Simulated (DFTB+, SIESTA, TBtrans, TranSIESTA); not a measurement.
# C5 chain between two Pt chains (relaxed at zero bias, lead layers held): electron transport

Which level of theory is enough for the transmission of C5 chain between two Pt chains (relaxed at zero bias, lead layers held)? The current runs along the third cell vector; the first and last atoms are layers of the leads.

Method: PBE, numerical atomic orbitals (DZP), PseudoDojo norm-conserving files converted to PSML; other levels are named step by step, in the first sound run; inputs show where later runs differ, in SIESTA 5.4.2, TranSIESTA 5.4.2, TBtrans 5.4.2, DFTB+ 25.1 and DFTB+ 25.1, with a numpy script.

### 1. Starting point

The cell holds 17 atoms: 12 Pt and 5 C. Cell: a = 9.000 Å, b = 9.000 Å, c = 35.171 Å, α = 90.0°, β = 90.0°, γ = 90.0°. Regions: left electrode layer, 4 atoms (4 Pt); scattering region, 9 atoms (4 Pt and 5 C); right electrode layer, 4 atoms (4 Pt). Vacuum lies along a and b. The structure's axis is c.

### 2. Relaxation with the leads held

The cell was put together by a script, and a conductance hangs on how the channel binds, so the channel relaxes first, in a cell of fixed length. The input lists the atoms that are held; the electrode layers are among them, since they must match the electrode run.

RELAX.fdf

```
SystemLabel RELAX
NumberOfAtoms 17
NumberOfSpecies 2
%block ChemicalSpeciesLabel
  1 78 Pt
  2 6 C
%endblock ChemicalSpeciesLabel
LatticeConstant 1.0 Ang
%block LatticeVectors
  9.000000 0.000000 0.000000
  0.000000 9.000000 0.000000
  0.000000 0.000000 35.171400
%endblock LatticeVectors
AtomicCoordinatesFormat Ang
%block AtomicCoordinatesAndAtomicSpecies
  4.500000 4.500000 1.200000 1
  4.500000 4.500000 3.600000 1
  4.500000 4.500000 6.000000 1
  4.500000 4.500000 8.400000 1
  4.500000 4.500000 10.800000 1
  4.500000 4.500000 13.200000 1
  4.500000 4.500000 15.015700 2
  4.500000 4.500000 16.245700 2
  4.500000 4.500000 17.585700 2
  4.500000 4.500000 18.815700 2
  4.500000 4.500000 20.155700 2
  4.500000 4.500000 21.971400 1
  4.500000 4.500000 24.371400 1
  4.500000 4.500000 26.771400 1
  4.500000 4.500000 29.171400 1
  4.500000 4.500000 31.571400 1
  4.500000 4.500000 33.971400 1
%endblock AtomicCoordinatesAndAtomicSpecies
XC.Functional GGA
XC.Authors PBE
PAO.BasisSize DZP
PAO.EnergyShift 0.01 Ry
PAO.SplitNorm 0.15
Mesh.Cutoff 300 Ry
ElectronicTemperature 800 K
Spin non-polarized
MaxSCFIterations 100
SCF.MustConverge false
SCF.DM.Tolerance 0.0002
SCF.H.Tolerance 0.002 eV
SCF.Mixer.Method Pulay
SCF.Mixer.Weight 0.1
SCF.Mixer.History 10
WriteMullikenPop 1
%block kgrid.MonkhorstPack
  1 0 0 0.0
  0 1 0 0.0
  0 0 3 0.0
%endblock kgrid.MonkhorstPack
MD.TypeOfRun Broyden
MD.Steps 40
MD.MaxForceTol 0.05 eV/Ang
MD.MaxDispl 0.15 Ang
Geometry.Must.Converge false
WriteForces true
WriteMDXmol true
%block Geometry.Constraints
  atom [1 -- 4]
  atom [14 -- 17]
%endblock Geometry.Constraints
```

The run is started by

```console
$ OMP_NUM_THREADS=1 mpirun -n 2 siesta RELAX.fdf > relax.out
```

What it wrote:

```text
[set-up: chosen lines alone; mixer, timer, moment and ruler lines and repeats of a warning are left out throughout]
                           *  WELCOME TO SIESTA  *
reinit: Reading from file RELAX.fdf
reinit: System Label: RELAX
Semicore shell(s) with  8 electrons included in the valence for Pt
%block PAO.Basis                 # Define Basis set
# WARNING: This information might be incomplete!
Pt                    5                    # Species label, number of l-shells
 n=5   0   1                         # n, l, Nzeta
   2.496
   1.000
 n=6   0   2                         # n, l, Nzeta
   6.393      4.658
   1.000      1.000
 n=5   1   1                         # n, l, Nzeta
   2.949
   1.000
 n=6   1   1                         # n, l, Nzeta
   6.393
   1.000
 n=5   2   2                         # n, l, Nzeta
   4.859      3.270
   1.000      1.000
C                     2                    # Species label, number of l-shells
 n=2   0   2                         # n, l, Nzeta
   4.484      3.048
   1.000      1.000
 n=2   1   2 P   1                   # n, l, Nzeta, Polarization, NzetaPol
   5.436      3.692
   1.000      1.000
%endblock PAO.Basis
siesta: System type = chain
initatomlists: Number of atoms, orbitals, and projectors:     17   293   424
redata: Spin configuration                          = none
redata: Mesh Cutoff                                 =   300.0000 Ry
redata: Max. number of SCF Iter                     =      100
Total number of electrons:   236.000000
siesta: k-grid: Number of k-points = 2
  [ 1 -- 4 ]
  [ 14 -- 17 ]
                        Begin Broyden opt. move =      0
Attempting to read DM from file... Failed...
InitMesh: MESH = 96 x 96 x 384 = 3538944
InitMesh: Mesh cutoff (required, used) =   300.000   314.456 Ry
[...]
iscf     Eharris(eV)        E_KS(eV)     FreeEng(eV)     dDmax    Ef(eV) dHmax(eV)
   scf:    1   -42633.377385   -43151.078183   -43151.756778  1.920438 -1.765570 55.588258
   scf:    2   -39450.495803   -42226.273101   -42226.331661  2.669079 -2.288901148.158456
   scf:    3   -42524.290397   -43275.319788   -43275.741565  2.129524 -3.089435 49.005441
   scf:    4   -42975.808317   -43276.052292   -43276.446561  0.963592 -3.625919 60.667447
   scf:    5   -43123.718444   -43304.643899   -43305.090618  0.872674 -3.969218 50.816809
   scf:    6   -43399.918267   -43386.477451   -43386.772899  0.463410 -4.143746 10.869699
   scf:    7   -43379.119324   -43389.014080   -43389.332713  0.376923 -4.562195  8.080351
   scf:    8   -43386.421950   -43391.255324   -43391.628867  0.447117 -4.896724  8.447338
   scf:    9   -43388.804820   -43392.456564   -43392.826069  0.291689 -5.091784  8.598297
   scf:   10   -43396.073511   -43395.132683   -43395.498795  0.137180 -5.152101  4.386138
   scf:   11   -43396.712684   -43396.352999   -43396.723247  0.061264 -5.180543  3.347596
   scf:   12   -43396.813034   -43396.765645   -43397.128221  0.055915 -5.182252  0.771183
[... 152 or more further cycles, with the geometry moves between them ...]
   scf:    3   -43391.770062   -43397.005352   -43397.428099  1.587386 -5.181781  2.163468
   scf:    4   -43397.044160   -43397.171381   -43397.591567  0.031690 -5.180487  0.882138
   scf:    5   -43397.203946   -43397.205025   -43397.625361  0.013551 -5.181202  0.601379
   scf:    6   -43397.215521   -43397.217163   -43397.637821  0.011281 -5.181814  0.393973
   scf:    7   -43397.224978   -43397.222490   -43397.643495  0.003646 -5.182072  0.196185
   scf:    8   -43397.223842   -43397.223278   -43397.644273  0.001319 -5.181999  0.120210
   scf:    9   -43397.223124   -43397.223359   -43397.644658  0.001787 -5.181982  0.020301
   scf:   10   -43397.223293   -43397.223363   -43397.644598  0.000837 -5.181986  0.055776
   scf:   11   -43397.222932   -43397.223201   -43397.644684  0.001017 -5.182023  0.009939
   scf:   12   -43397.223090   -43397.223150   -43397.644683  0.000358 -5.182070  0.012220
   scf:   13   -43397.222731   -43397.222942   -43397.644688  0.000238 -5.182143  0.001370
   scf:   14   -43397.222786   -43397.222864   -43397.644688  0.000075 -5.182168  0.000586
SCF Convergence by DM+H criterion
max |DM_out - DM_in|         :     0.0000749183
max |H_out - H_in|      (eV) :     0.0005860483
SCF cycle converged after 14 iterations
[...]
siesta: E_KS(eV) =           -43397.2229
[...]
Max    0.046236    constrained
[...]
outcoor: Relaxed atomic coordinates (Ang):
[...]
siesta: Final energy (eV):
siesta:  Band Struct. =   -7632.670911
siesta:       Kinetic =   12753.686521
siesta:       Hartree =   33678.123611
siesta:         Edftu =       0.000000
siesta:       Eso     =       0.000000
siesta:    Ext. field =       0.000000
siesta:         Exch. =   -7544.117120
siesta:         Corr. =    -477.314273
siesta:     Bulk bias =       0.000000
siesta:   Exch.-corr. =   -8021.431393
siesta:  Ion-electron =  -81903.900975
siesta:       Ion-ion =      96.299372
siesta:       Ekinion =       0.000000
siesta: D3 dispersion =       0.000000
siesta:         Total =  -43397.222864
siesta:         Fermi =      -5.182168
siesta: Atomic forces (eV/Ang):
siesta:      1   -0.000000    0.000000    0.206301
siesta:      2    0.000000   -0.000000    0.174870
siesta:      3   -0.000000   -0.000000    0.062200
siesta:      4    0.000000   -0.000000   -1.278624
siesta:      5   -0.000000    0.000000    0.010275
siesta:      6   -0.000000   -0.000000    0.010131
siesta:      7    0.000000   -0.000000    0.009013
siesta:      8   -0.000000   -0.000000   -0.006516
siesta:      9    0.000000    0.000000    0.046236
siesta:     10    0.000000   -0.000000    0.036565
siesta:     11   -0.000000    0.000000    0.035019
siesta:     12    0.000000    0.000000    0.037284
siesta:     13   -0.000000   -0.000000    0.015213
siesta:     14    0.000000    0.000000    1.105463
siesta:     15    0.000000   -0.000000   -0.056932
siesta:     16   -0.000000    0.000000   -0.175841
siesta:     17   -0.000000   -0.000000   -0.211525
siesta: ----------------------------------------
siesta:    Tot   -0.000000    0.000000    0.019131
[...]
WARNING: BASIS_ENTHALPY and BASIS_HARRIS_ENTHALPY files are deprecated. They will be removed in future releases.
[...]
Mulliken Atomic Populations:
Atom #   charge [q] valence [e]  Species
     1    -0.002642   18.002642  Pt
     2     0.008054   17.991946  Pt
     3    -0.007326   18.007326  Pt
     4     0.011860   17.988140  Pt
     5    -0.024081   18.024081  Pt
     6     0.118386   17.881614  Pt
     7    -0.101560    4.101560  C
     8    -0.010867    4.010867  C
     9     0.016730    3.983270  C
    10    -0.010768    4.010768  C
    11    -0.102125    4.102125  C
    12     0.118206   17.881794  Pt
    13    -0.023173   18.023173  Pt
    14     0.011809   17.988191  Pt
    15    -0.007805   18.007805  Pt
    16     0.007865   17.992135  Pt
    17    -0.002563   18.002563  Pt
--------------------
 Total    -0.000000
[...]
Job completed
Job completed
```

Wall time 5.4 min (2 MPI ranks of Intel Xeon Platinum 8375C at 2.90GHz (Ice Lake), shared host); peak memory 0.9 GiB.

Step by step:

| step | energy less that of the first step (eV) |
| --- | --- |
| 1 | 0.0000 |
| 2 | 3.4228 |
| 3 | -0.2681 |
| 4 | -0.4071 |
| 5 | -0.4233 |
| 6 | -0.4322 |
| 7 | -0.4374 |
| 8 | -0.4384 |

The atoms that moved most (Å):

| atom | dx | dy | dz | length |
| --- | --- | --- | --- | --- |
| C10 | 0.000 | 0.000 | 0.059 | 0.059 |
| C7 | 0.000 | 0.000 | -0.046 | 0.046 |
| Pt5 | 0.000 | 0.000 | -0.044 | 0.044 |
| Pt6 | 0.000 | 0.000 | -0.035 | 0.035 |
| Pt13 | 0.000 | 0.000 | 0.034 | 0.034 |
| C8 | 0.000 | 0.000 | 0.027 | 0.027 |
| C11 | 0.000 | 0.000 | 0.024 | 0.024 |
| Pt12 | 0.000 | 0.000 | 0.014 | 0.014 |

The relaxed structure:

```cif
data_structure
_symmetry_space_group_name_H-M 'P 1'
_symmetry_Int_Tables_number 1
_cell_length_a 9.0000
_cell_length_b 9.0000
_cell_length_c 35.1714
_cell_angle_alpha 90.000
_cell_angle_beta 90.000
_cell_angle_gamma 90.000
_cell_volume 2848.88
loop_
_atom_site_label
_atom_site_type_symbol
_atom_site_fract_x
_atom_site_fract_y
_atom_site_fract_z
_atom_site_occupancy
Pt1 Pt 0.50000 0.50000 0.03412 1
Pt2 Pt 0.50000 0.50000 0.10236 1
Pt3 Pt 0.50000 0.50000 0.17059 1
Pt4 Pt 0.50000 0.50000 0.23883 1
Pt5 Pt 0.50000 0.50000 0.30582 1
Pt6 Pt 0.50000 0.50000 0.37432 1
C7 C 0.50000 0.50000 0.42561 1
C8 C 0.50000 0.50000 0.46267 1
C9 C 0.50000 0.50000 0.49966 1
C10 C 0.50000 0.50000 0.53666 1
C11 C 0.50000 0.50000 0.57375 1
Pt12 Pt 0.50000 0.50000 0.62510 1
Pt13 Pt 0.50000 0.50000 0.69390 1
Pt14 Pt 0.50000 0.50000 0.76117 1
Pt15 Pt 0.50000 0.50000 0.82941 1
Pt16 Pt 0.50000 0.50000 0.89764 1
Pt17 Pt 0.50000 0.50000 0.96588 1
```

Numbers from this step:

```yaml
free_energy: -43397.6447 eV
fermi_energy: -5.182 eV
orbitals: 293
largest_force_component_on_a_free_atom: 0.04624 eV/Å
geometry_steps: 9
```

The path lists 8 of the run's 9 geometries; the energy of the last one is missing from the table. From the first geometry to the last the energy changes by -0.439 eV.

### 3. One principal layer of the lead

This step: PBE, numerical atomic orbitals (DZP), PseudoDojo norm-conserving files converted to PSML; periodic bulk run (SIESTA 5.4.2).

System of this step: principal layer of the lead. The cell holds 4 atoms: 4 Pt. Cell: a = 9.000 Å, b = 9.000 Å, c = 9.600 Å, α = 90.0°, β = 90.0°, γ = 90.0°. Vacuum lies along a and b. The structure's axis is c.

The half-infinite leads enter through self-energies, which come from the Hamiltonian of one bulk principal layer. This run also gives the lead's Fermi level, to which the junction is matched.

ELEC.fdf

```
SystemLabel ELEC
NumberOfAtoms 4
NumberOfSpecies 2
%block ChemicalSpeciesLabel
  1 78 Pt
  2 6 C
%endblock ChemicalSpeciesLabel
LatticeConstant 1.0 Ang
%block LatticeVectors
  9.000000 0.000000 0.000000
  0.000000 9.000000 0.000000
  0.000000 0.000000 9.600000
%endblock LatticeVectors
AtomicCoordinatesFormat Ang
%block AtomicCoordinatesAndAtomicSpecies
  4.500000 4.500000 1.200000 1
  4.500000 4.500000 3.600000 1
  4.500000 4.500000 6.000000 1
  4.500000 4.500000 8.400000 1
%endblock AtomicCoordinatesAndAtomicSpecies
XC.Functional GGA
XC.Authors PBE
PAO.BasisSize DZP
PAO.EnergyShift 0.01 Ry
PAO.SplitNorm 0.15
Mesh.Cutoff 300 Ry
ElectronicTemperature 300 K
Spin non-polarized
MaxSCFIterations 200
SCF.MustConverge true
SCF.DM.Tolerance 0.0001
SCF.H.Tolerance 0.001 eV
SCF.Mixer.Method Pulay
SCF.Mixer.Weight 0.1
SCF.Mixer.History 10
WriteMullikenPop 1
%block kgrid.MonkhorstPack
  1 0 0 0.0
  0 1 0 0.0
  0 0 32 0.0
%endblock kgrid.MonkhorstPack
Diag.ParallelOverK true
TS.HS.Save true
TS.DE.Save true
```

The run is started by

```console
$ OMP_NUM_THREADS=1 mpirun -n 2 siesta ELEC.fdf > dzp.lead.out
```

What it wrote:

```text
[set-up: chosen lines alone; mixer, timer, moment and ruler lines and repeats of a warning are left out throughout]
                           *  WELCOME TO SIESTA  *
reinit: Reading from file ELEC.fdf
reinit: System Label: ELEC
Semicore shell(s) with  8 electrons included in the valence for Pt
%block PAO.Basis                 # Define Basis set
# WARNING: This information might be incomplete!
Pt                    5                    # Species label, number of l-shells
 n=5   0   1                         # n, l, Nzeta
   2.496
   1.000
 n=6   0   2                         # n, l, Nzeta
   6.393      4.658
   1.000      1.000
 n=5   1   1                         # n, l, Nzeta
   2.949
   1.000
 n=6   1   1                         # n, l, Nzeta
   6.393
   1.000
 n=5   2   2                         # n, l, Nzeta
   4.859      3.270
   1.000      1.000
C                     2                    # Species label, number of l-shells
 n=2   0   2                         # n, l, Nzeta
   4.484      3.048
   1.000      1.000
 n=2   1   2 P   1                   # n, l, Nzeta, Polarization, NzetaPol
   5.436      3.692
   1.000      1.000
%endblock PAO.Basis
siesta: System type = chain
initatomlists: Number of atoms, orbitals, and projectors:      4    76   128
redata: Spin configuration                          = none
redata: Mesh Cutoff                                 =   300.0000 Ry
redata: Max. number of SCF Iter                     =      200
Total number of electrons:    72.000000
siesta: k-grid: Number of k-points = 17
Attempting to read DM from file... Failed...
InitMesh: MESH = 96 x 96 x 108 = 995328
InitMesh: Mesh cutoff (required, used) =   300.000   314.456 Ry
[...]
iscf     Eharris(eV)        E_KS(eV)     FreeEng(eV)     dDmax    Ef(eV) dHmax(eV)
   scf:    1   -14132.247968   -14176.090556   -14176.102929  1.696860 -1.582071 17.333675
   scf:    2   -14193.560451   -14185.300978   -14185.312888  0.422734 -2.484288 12.521782
   scf:    3   -14199.364283   -14195.280868   -14195.293603  0.929639 -5.031446  0.633739
   scf:    4   -14194.998696   -14195.196903   -14195.210641  0.116628 -5.409321  1.305897
   scf:    5   -14195.354836   -14195.307029   -14195.320010  0.074716 -5.147998  0.053929
   scf:    6   -14195.301654   -14195.304767   -14195.317680  0.009261 -5.177463  0.193470
   scf:    7   -14195.307313   -14195.307150   -14195.320187  0.016472 -5.125247  0.034406
   scf:    8   -14195.307247   -14195.307204   -14195.320242  0.001101 -5.128727  0.017205
   scf:    9   -14195.307236   -14195.307226   -14195.320260  0.001209 -5.132867  0.000235
mix: Pulay -- inversion failed, > SVD [rank/size] 4 / 8
   scf:   10   -14195.307226   -14195.307226   -14195.320260  0.000014 -5.132911  0.000025
SCF Convergence by DM+H criterion
max |DM_out - DM_in|         :     0.0000143345
max |H_out - H_in|      (eV) :     0.0000253489
SCF cycle converged after 10 iterations
[...]
siesta: E_KS(eV) =           -14195.3072
[...]
Max    0.000000    constrained
[...]
siesta: Final energy (eV):
siesta:  Band Struct. =   -2453.604374
siesta:       Kinetic =    4072.750050
siesta:       Hartree =   10333.466874
siesta:         Edftu =       0.000000
siesta:       Eso     =       0.000000
siesta:    Ext. field =       0.000000
siesta:         Exch. =   -2427.946406
siesta:         Corr. =    -151.180756
siesta:     Bulk bias =       0.000000
siesta:   Exch.-corr. =   -2579.127161
siesta:  Ion-electron =  -25349.972919
siesta:       Ion-ion =    -672.424069
siesta:       Ekinion =       0.000000
siesta: D3 dispersion =       0.000000
siesta:         Total =  -14195.307226
siesta:         Fermi =      -5.132911
[...]
WARNING: BASIS_ENTHALPY and BASIS_HARRIS_ENTHALPY files are deprecated. They will be removed in future releases.
[...]
Mulliken Atomic Populations:
Atom #   charge [q] valence [e]  Species
     1    -0.000000   18.000000  Pt
     2    -0.000000   18.000000  Pt
     3     0.000000   18.000000  Pt
     4     0.000000   18.000000  Pt
--------------------
 Total     0.000000
[...]
Job completed
Job completed
```

Elapsed: 8.5 s, on 2 MPI ranks; peak memory 0.48 GiB.

Numbers from this step:

* free energy: -14195.3203 eV
* Fermi energy: -5.133 eV
* orbitals: 76
* largest coupling past the next principal layer: 0 eV

SIESTA lists orbital radii in bohr. The longest on the lead's atoms, 6.39 bohr, is 3.38 Å, so two such orbitals overlap up to 6.77 Å; the nearest atoms of layers two apart are 12.00 Å apart. The projectors of the pseudopotentials let the Hamiltonian reach a little farther than the overlap.

A principal layer may touch only the next one. The stored Hamiltonian has no element past the next layer.

(Continued in part 2 of 5.)

[Logs are printed without paths, hosts, clocks, repeated set-up lines and the standing remarks that a program may print on its own settings, such as how far it seeks lower states.]

[Hosts, paths, dates, database ids (printed as entryN), source tags and the programs' standing remarks are cut or masked in the printed files.]

[The hand estimate by Mott's formula is printed only where it lies within 25 % of the full integral.]
